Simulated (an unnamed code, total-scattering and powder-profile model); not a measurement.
# Local structure from G(r)

The sample is crystalline LiCdCl2F. Simulated PDF in the usual small-box form: Gaussian pair peaks weighted by bi bj/⟨b⟩² (atomic numbers for X-rays), the baseline −4πρ₀r, resolution damping and a Fourier cut at Qmax. Settings: X-ray weights (bi = Z), Uiso Cd 0.006, Cl 0.009, F 0.0116, Li 0.0122 Å², Qmax 25 Å⁻¹, Qdamp 0.04 Å⁻¹, Qbroad 0.02 Å⁻¹, δ₂ 1 Å², r up to 10.0 Å.

r in Å, G in Å⁻²: 0.90 -0.5, 1.00 -0.5, 1.10 -0.6, 1.20 -0.6, 1.30 -0.7, 1.40 -0.7, 1.50 -0.8, 1.60 -0.9, 1.70 -0.9, 1.80 -0.9, 1.90 -0.8, 2.00 -0.4, 2.10 0.3, 2.20 0.2, 2.30 -0.5, 2.40 -0.4, 2.50 1.4, 2.60 3.4, 2.70 2.6, 2.80 0.0, 2.90 -1.3, 3.00 -1.5, 3.10 -1.5, 3.20 -1.1, 3.30 -0.5, 3.40 -0.2, 3.50 -0.4, 3.60 -0.6, 3.70 -0.6, 3.80 -1.1, 3.90 -1.6, 4.00 -1.8, 4.10 -1.3, 4.20 0.4, 4.30 1.4, 4.40 0.2, 4.50 -1.6, 4.60 -2.3, 4.70 -2.3, 4.80 -1.8, 4.90 0.0, 5.00 2.3, 5.10 3.3, 5.20 3.2, 5.30 1.8, 5.40 -0.5, 5.50 -1.0, 5.60 0.5, 5.70 2.0, 5.80 2.7, 5.90 1.8, 6.00 -0.3, 6.10 -1.5, 6.20 -1.5, 6.30 -1.5, 6.40 -1.9, 6.50 -2.2, 6.60 -1.3, 6.70 1.8, 6.80 3.5, 6.90 1.3, 7.00 -1.2, 7.10 -0.6, 7.20 2.3, 7.30 4.5, 7.40 3.5, 7.50 0.6, 7.60 -1.4, 7.70 -1.7, 7.80 -1.4, 7.90 -1.8, 8.00 -2.5, 8.10 -2.6, 8.20 -1.8, 8.30 -1.1, 8.40 0.0, 8.50 2.6, 8.60 3.9, 8.70 1.6, 8.80 -0.4, 8.90 0.3, 9.00 0.7, 9.10 -0.9, 9.20 -2.0, 9.30 -1.2, 9.40 -0.1, 9.50 -0.6, 9.60 -1.9, 9.70 -2.6, 9.80 -2.6, 9.90 -2.0, 10.00 -0.6

Q: Which pairs make the first peaks, at what distances and how many?

| maximum (Å) | G (Å⁻²) | heaviest pairs near it |
| --- | --- | --- |
| 2.15 | 0.4 | Cd–F 2.149 Å, 2 per Cd on average |
| 2.63 | 3.5 | Cd–Cl 2.626 Å, 4 per Cd on average |
| 3.41 | -0.2 | Cl–F 3.393 Å, 4 per Cl on average; Cl–Li 3.393 Å, 4 per Cl on average |
| 4.29 | 1.4 | Cd–Cd 4.299 Å, 2 per Cd on average; Cl–Cl 4.299 Å, 2 per Cl on average; Cd–Li 4.290 to 4.291 Å, 8 per Cd on average |

Weights bi bj/⟨b⟩² an atom pair: Cd–Cd 6.52, Cd–Cl 2.31, Cd–F 1.22, Cd–Li 0.41, Cl–Cl 0.82, Cl–F 0.43, Cl–Li 0.14, F–F 0.23, F–Li 0.08, Li–Li 0.03.

Below the shortest distance G follows −4πρ₀r with ρ₀ = 0.0422 Å⁻³, a slope of -0.530 Å⁻³. The cut at Qmax adds ripples of period 2π/Qmax = 0.25 Å.

The structure:

Space group Cmmm (no. 65), a = 7.4253 Å, b = 7.4273 Å, c = 4.2990 Å.

```csv
site,atom,x,y,z
2b,Cd,1/2,0,0
4e,Cl,1/4,1/4,0
2c,F,1/2,0,1/2
2d,Li,0,0,1/2
```

The structure is made up (other elements in a known structure type) and was relaxed with DFT (PBE) in that symmetry; it need not be stable.

Measured cost: 27 s on 4 threads of Intel Xeon Platinum 8488C (Sapphire Rapids), shared host (unnamed code, cell relaxation, PBE, LiCdCl2F, 5 atoms, k-mesh 6×6×6, cutoff 420 eV).

[Logs are printed without paths, hosts, clocks, repeated set-up lines and the standing remarks that a program may print on its own settings, such as how far it seeks lower states.]

[A formula made up here can match a known compound.]
